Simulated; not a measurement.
# Charge state −2 of V_Si in SiO2 (P4_2/mnm), part 2 of 2

One charge state (−2) of a vacancy in SiO2 (P4_2/mnm), run in a cell of 96 host atoms with 1 Si taken out.

Plane-wave PAW DFT, r2SCAN; relaxation and single points of a defect supercell at fixed charge in a uniform background.

So far: The starting structure; Geometry, r2SCAN.

## Step 3: Single point on the relaxed structure

Level of this step: plane-wave PAW DFT, r2SCAN; single point of a charged defect supercell on the structure relaxed with r2SCAN; PAW set soft_1.

Defect states can disperse in a cell of this size, so the energy is taken again at a 2×2×2 shifted mesh, on the relaxed structure. This run also reports how far each state near the gap is spread.

The sampling is now a 2×2×2 shifted mesh.

The input, qm2.point/input.yaml:

```yaml
crystal:
  checkpoint: "../qm2.relax.run"
  host: checkpoint
total_charge: -2
basis:
  ecutwfc: 500
  xc_grid: 2
hamiltonian:
  xc: r2scan
  pseudopotentials: { kind: paw, paw: { folder: soft_1 } }
kpoints:
  mp_grid: { grid: [2, 2, 2], shift: [0.5, 0.5, 0.5] }
scf:
  occupations: { method: fermi_dirac, width: 0.01 }
  max_iter: 80
output:
  forces: true
  eigenvalues: true
  charged_corrections:
    epsilon: [3.41, 3.41, 3.58]
    static_epsilon: [11.6, 11.6, 9.01]
    defect_position: [0.5, 0.5, 0.5]
  eigenstates: { localisation: true }
  populations: true
  band_densities: [{ bands: [v1, v1] }, { bands: [c1, c1] }]
  write_density: true
  write_potential: true
  volumetric_format: npy
checkpoint:
  read: "../qm2.relax.run"
  write: "../qm2.point.run"
  compress: false
  write_wavefunctions: false
  write_every: 100000
```

The run is started by

```sh
$ dft run input.yaml --threads 4 --pin off --max-ram 15073MiB --backend cpu --events-out ev --progress --plain --runs-dir out
```

Numbers of over 12 decimals in the logs are rounded to 6 here.

The log of the run:

```text
[...]
crystal.checkpoint: the structure is that of <dir>, a `relax` run, at its step 7: its result, under r2scan at a charge of -2 e; 95 atoms read, 0 with a starting moment; crystal.structure_sha256 for this input is
[...]
Crystal: 95 atoms, lattice volume = 747.688 Å³
Basis set: ecut = 500 eV, 18959 PW (Γ), exchange–correlation on 150×150×180 points (8 copies of the dense FFT grid, shifted against one another)
Bands: 350, of which v1, the nominal top of the filled ones, is band 255 counted from 1 (254 counted from 0)
Symmetry: 1 space group operations
[...]
k-points: 4 of 8 (time reversal used)
[...]
Stability of the state it starts from, as read at its close in the unpolarized treatment: not read negative (Ritz values of 1 − χ₀K, real part plus size of imaginary part, from 0.98 to 1.3, by its mixing steps under no symmetry)
[...]
SCF iter  14: F=-56275.727251 eV  HF=-56275.727251 eV  |F-HF|=6.24e-8  |Δ(HF+E_count)|=   2.65e-8  Δρ=2.60e-6  dr2=8.59e-8  dr2_τ=4.81e-9  ethr=1.96e-11  ⟨swp⟩=26.8  Hψ=13632  notcnv=0
SCF 1 converged in 14 iterations: F = -56275.727251 eV  dr2 = 8.59e-8
[...]
SCF converged after 14 iterations
Free energy (F): -56275.727251 eV
[...]
Internal energy: -56275.721268 eV  (E = F + TS)
E sigma→0 (E₀):  -56275.724260 eV
Entropy (-TS):   -0.005983 eV (-0.063 meV/atom)
Fermi energy:    9.582498 eV
[...]
--- Forces (eV/Å), atoms counted from 1 ---
  atom   1  Si    -0.00179600    -0.00042295    -0.00072153
  atom   2  Si    -0.05302816    -0.04624283    -0.02037938
  [... 11 atoms left out ...]
  atom  14  Si     0.08478469     0.09230322    -0.19896168
  [... 7 atoms left out ...]
  atom  22  O     -0.12619347    -0.02569862     0.02990615
  [... 1 atom left out ...]
  atom  24  O     -0.03054104    -0.12487651     0.03199824
  [... 3 atoms left out ...]
  atom  28  Si     0.07474898    -0.27894456    -0.05352141
  [... 10 atoms left out ...]
  atom  39  Si     0.27861923    -0.07646607     0.05384458
  [... 34 atoms left out ...]
  atom  74  Si    -0.09182041    -0.08583734     0.19569092
  [... 4 atoms left out ...]
  atom  79  O      0.05369135     0.05796325    -0.00303773
  [... 1 atom left out ...]
  atom  81  O      0.03062716     0.12835722    -0.02799196
  [... 1 atom left out ...]
  atom  83  O      0.12352026     0.02059319    -0.02976144
  [... 4 atoms left out ...]
  atom  88  O     -0.05636174    -0.05648693     0.00404166
  [... 7 atoms left out ...]
  max |Σ_I F_I| component: 1.51e-3 eV/Å
[...]
F Makov-Payne    = n/a  (the rows are of the electrons' constant alone; dft place-levels tells what screens the charge)
[...]
--- Band table (eV) ---
[...]
[... further k-points left out ...]
--- Löwdin populations: 95 sites ---
  site symbol       q [e]
     0     Si      2.3634
     1     Si      2.3593
  [... 11 atoms left out ...]
    13     Si      2.3442
  [... 7 atoms left out ...]
    21      O      6.7118
  [... 1 atom left out ...]
    23      O      6.7117
  [... 3 atoms left out ...]
    27     Si      2.3465
  [... 10 atoms left out ...]
    38     Si      2.3464
  [... 34 atoms left out ...]
    73     Si      2.3442
  [... 4 atoms left out ...]
    78      O      6.7126
  [... 1 atom left out ...]
    80      O      6.7117
  [... 1 atom left out ...]
    82      O      6.7117
  [... 4 atoms left out ...]
    87      O      6.7126
  [... 7 atoms left out ...]
  spilling = 0.012086 (of n_electrons = 510.000000)
--- Band densities, each state counted as filled ---
  window                                       electrons  max residual (eV)  cut levels
  bands: [v1, v1]                               2.000000             1.9e-9           0
  bands: [c1, c1]                               2.000000             9.4e-5           0
```

The job ended after 2.7 min (4 threads of Arm Neoverse V2, shared host; peak memory 6 GiB).

In the SCF lines HF is the Harris–Foulkes energy and dr2 the Hartree energy of the density residual, in eV; the loop may stop once dr2 is under the threshold and the program's other checks hold. Hψ counts applications of the Hamiltonian.

Under r2SCAN at a 2×2×2 shifted mesh the largest force component on this structure is 0.28 eV/Å, so it isn't at rest in these settings.

From eigenstates.tsv, first k-point; energies on the run's zero. The participation number counts the atoms that a state is spread over, of 95; bands count from 0.

```
spin  band  energy (eV)  occupation  participation  largest share on  share
both   249        9.078        2.00           24.9               O79   0.10
both   250        9.178        2.00           12.4               O79   0.16
both   251        9.314        2.00           17.7               O83   0.11
both   252        9.416        2.00           13.9               O22   0.12
both   253        9.470        2.00           11.7               O24   0.13
both   254        9.572        1.47           14.7               O24   0.12
both   255        9.823        0.00           30.6               O24   0.07
both   256       16.623        0.00           85.1              Si27   0.02
both   257       17.802        0.00           66.0              Si38   0.03
both   258       18.053        0.00           62.9              Si64   0.04
both   259       18.137        0.00           65.5              Si13   0.05
```

Löwdin populations of the atoms near the centre, and their excess over far atoms of the same element, which can also hold differences between inequivalent host sites (the log counts sites from 0):

```
atom  distance from the centre (Å)  electrons  excess
 O22                          1.89      6.712  -0.028
 O24                          1.89      6.712  -0.028
 O81                          1.90      6.712  -0.028
 O79                          1.90      6.713  -0.027
 O88                          1.90      6.713  -0.027
 O83                          1.90      6.712  -0.028
Si14                          2.54      2.344  -0.010
Si74                          2.55      2.344  -0.010
```

Valence density in the ac plane at fractional y = 0.500, through the centre, with atoms of O and Si within 0.45 Å of it. It is the smooth field of the valence electrons, not physical close to the nuclei.

Ten even steps from '_' (0.0 e/Å³) to '@' (7.7 e/Å³), each cell a mean:
```
________....________________________..__________________
______..::==--..________......____..::==--..________....
==..____..++##++..____..--**++..____..++##++..____..--**
@@==..____..----::______::**@@++..____..--==::______::##
====..____________________..--==::____________________..
__..__________________________..________________________
..____________________..::--..____________________..::::
++::______..::..________--####--________....______..==##
@@++..____..++**--________==%%**::____..--**==..____..++
----..______::++**::________..::..______..++##==..____..
________________....________________________::::..______
________________________________________________________
________..______________________________________________
______..::==--..____________________..----..________....
==..____..++##++..____..::==::________--##**::______::++
@@++..____..----::______::##@@==________--++--..____::**
==++::____________________::**++::__________..________..
__....______________________......______________________
..______________________....________________________..::
**::______......________--**++..________....________--**
@@**::____..--**==..____..**@@**..____..--++==..____..++
----::______..++##==..____..----::______..++##==..____..
________________::::..______________________::::..______
________________________________________________________
```
Columns run along a (9.9 Å), rows up along c (11.8 Å). Atoms in or near the plane, at fractional coordinates: O at (0.28, 0.13), O at (0.26, 0.64), Si at (0.00, 0.00), O at (0.00, 0.15), O at (0.01, 0.35), O at (0.22, 0.37), Si at (0.00, 0.50), O at (0.00, 0.65), O at (0.00, 0.85), O at (0.22, 0.88), O at (0.78, 0.12), O at (0.78, 0.62), Si at (0.50, 0.00), O at (0.50, 0.15) and more.

Electrostatic potential energy in the ac plane at fractional y = 0.500, through the centre, with atoms of O and Si within 0.45 Å of it. With pseudopotentials it is smooth inside the atoms' cores, unlike the true potential.

Ten even steps from '0' (-29 eV) to '9' (18 eV), each cell a mean:
```
3216778999985132167789998851
3225313789986432253137899865
2577610168872015776101688720
0178873247774001688731477740
1158999887767521489998877775
7678899998877776788999988777
6767789999974357777899998744
1476664699983003667766899720
0157751038998300477720168851
3368885114999965688861016655
2578999866999999999997435301
4148899999999999999999988514
3116778999999999999999998851
3225313799999999997346899875
2577610168873258998300488730
0168873247773003899841267750
1138999887766401499998776675
7668899998877765689999987777
6777889999885577777899998855
0477776689972015767766899830
0047772026885100577720268861
3248886101665422588861016655
2578999743541125789997435301
4158999998851451589999988514
```
Columns run along a (9.9 Å; values clipped at the 3rd and 97th percentile), rows up along c (11.8 Å). Atoms in or near the plane, at fractional coordinates: O at (0.28, 0.13), O at (0.26, 0.64), Si at (0.00, 0.00), O at (0.00, 0.15), O at (0.01, 0.35), O at (0.22, 0.37), Si at (0.00, 0.50), O at (0.00, 0.65), O at (0.00, 0.85), O at (0.22, 0.88), O at (0.78, 0.12), O at (0.78, 0.62), Si at (0.50, 0.00), O at (0.50, 0.15) and more.

## Step 4: Results

```
charge                                                                 : −2
total moment                                                           : none, the run has no spin polarisation
energy over the lowest state of this charge, uncorrected               : 0.05 eV
energy gained in the first finished relaxation of this state as set up : 5.45 eV, from the randomly displaced start
largest displacement from the ideal sites                              : 0.14 Å
atoms nearest to the centre                                            : O 1.89, O 1.89, O 1.90, O 1.90, O 1.90, O 1.90 Å
states at the filling edge                                             : filled in part
```

What this shows: At charge −2 the cell relaxes by 5.45 eV from its start (a figure that depends in part on that start) in its first finished relaxation; after the last one (r2SCAN) atoms stand up to 0.14 Å from the ideal sites. Another run of this charge, with another spin or start, lies 0.05 eV lower under r2SCAN at a 2×2×2 shifted mesh, a margin that sampling or further relaxation can turn. The energy fell by 5.450 eV from the randomly displaced start; against the sites as typed, O22 ends farthest off, by 0.14 Å, once the mean shift is taken out. Under r2SCAN at a 2×2×2 shifted mesh, some levels at the filling edge are filled in part, under a smearing of 0.01 eV. Keep in mind: r2SCAN makes the gap too small and tends to spread out bound carriers; force components of up to 0.28 eV/Å remain in a run at the final settings.

[Logs are printed without paths, hosts, clocks, repeated set-up lines and the standing remarks that a program may print on its own settings, such as how far it seeks lower states.]

[Hosts, paths, dates, database ids (printed as entryN), source tags and the programs' standing remarks are cut or masked in the printed files.]

[A defect's name tells the site on which it was built; relaxed atoms can leave that site.]

[For some hosts the program warned that the k-mesh of the response run may be too coarse for force constants and the static dielectric constant; such warnings are not shown here.]
